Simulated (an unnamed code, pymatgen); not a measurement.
## What cell gives these lines?

Radiation: X-rays of λ = 0.7293 Å. One phase. It contains Ge and Ca. Its calculated density is 2.90 g/cm³.

The pattern is calculated, not measured: kinematic powder X-ray diffraction, neutral independent atoms without anomalous dispersion, Lorentz-polarisation factor of an unpolarised beam without monochromator (pymatgen; no thermal factor). Listed are lines of intensity 1 or more between 2° and 40°.

| 2θ (°) | d (Å) | I |
| --- | --- | --- |
| 8.722 | 4.7953 | 6.8 |
| 12.347 | 3.3908 | 6.3 |
| 15.137 | 2.7685 | 100.0 |
| 17.496 | 2.3976 | 50.5 |
| 19.580 | 2.1445 | 4.3 |
| 21.470 | 1.9577 | 3.4 |
| 24.841 | 1.6954 | 35.8 |
| 26.374 | 1.5984 | 2.5 |
| 27.829 | 1.5164 | 1.7 |
| 29.217 | 1.4458 | 42.7 |
| 30.547 | 1.3843 | 12.3 |
| 31.826 | 1.3300 | 1.2 |
| 33.062 | 1.2816 | 2.1 |
| 35.417 | 1.1988 | 5.5 |
| 36.545 | 1.1630 | 1.5 |
| 37.644 | 1.1303 | 1.0 |
| 38.716 | 1.1001 | 16.0 |
| 39.763 | 1.0723 | 14.4 |

**Task.** Index the lines, give the cell and say what the absences tell of the space group.

Take 1/d² = (2 sin θ/λ)² for each line. The values are whole multiples N of one number, 0.043489 Å⁻², so the metric is cubic with N = h² + k² + l².

```
2θ (°)  1/d² (Å⁻²)   N       hkl  a = d√N (Å)
 8.722     0.04348   1       100       4.7955
12.347     0.08697   2       110       4.7954
15.137     0.13047   3       111       4.7953
17.496     0.17396   4       200       4.7952
19.580     0.21744   5       210       4.7953
21.470     0.26093   6       211       4.7953
24.841     0.34791   8       220       4.7953
26.374     0.39139   9  221, 300       4.7953
27.829     0.43489  10       310       4.7952
29.217     0.47839  11       311       4.7952
30.547     0.52188  12       222       4.7952
31.826     0.56534  13       320       4.7953
33.062     0.60886  14       321       4.7952
35.417     0.69581  16       400       4.7953
36.545     0.73931  17  410, 322       4.7953
37.644     0.78281  18  411, 330       4.7952
38.716     0.82629  19       331       4.7952
39.763     0.86976  20       420       4.7953
```

Cell: a = 4.7953 Å; volume 110.3 Å³.

In the true structure no condition holds for general hkl: the lattice is primitive. The space group sets no further condition on zones or rows. Absences alone leave P23, Pm-3, P432, P-43m and Pm-3m; intensities must choose among them.

The cell's mass is ρV/1.6605 = 193 u, which 1 × Ca3Ge (192.87 u each) matches.

Structure used (Ca₃Ge, Pm-3m (no. 221)):

| site | atom | x | y | z |
| --- | --- | --- | --- | --- |
| 1a | Ge | 0 | 0 | 0 |
| 3c | Ca | 1/2 | 1/2 | 0 |

A made-up structure: cell and coordinates come from a PBEsol relaxation of a made-up starting structure.

What the underlying runs cost (Ca3Ge), all on 4 threads of Arm Neoverse V1, shared host:

| program | run | level | atoms | k-mesh | cutoff | wall time |
| --- | --- | --- | --- | --- | --- | --- |
| pymatgen | X-ray powder pattern | – | – | – | – | 1.4 s |
| unnamed code | cell relaxation | PBEsol | 4 | 6×6×6 | 420 eV | 3.9 s |

[Logs are printed without paths, hosts, clocks, repeated set-up lines and the standing remarks that a program may print on its own settings, such as how far it seeks lower states.]

[A formula made up here can match a known compound.]
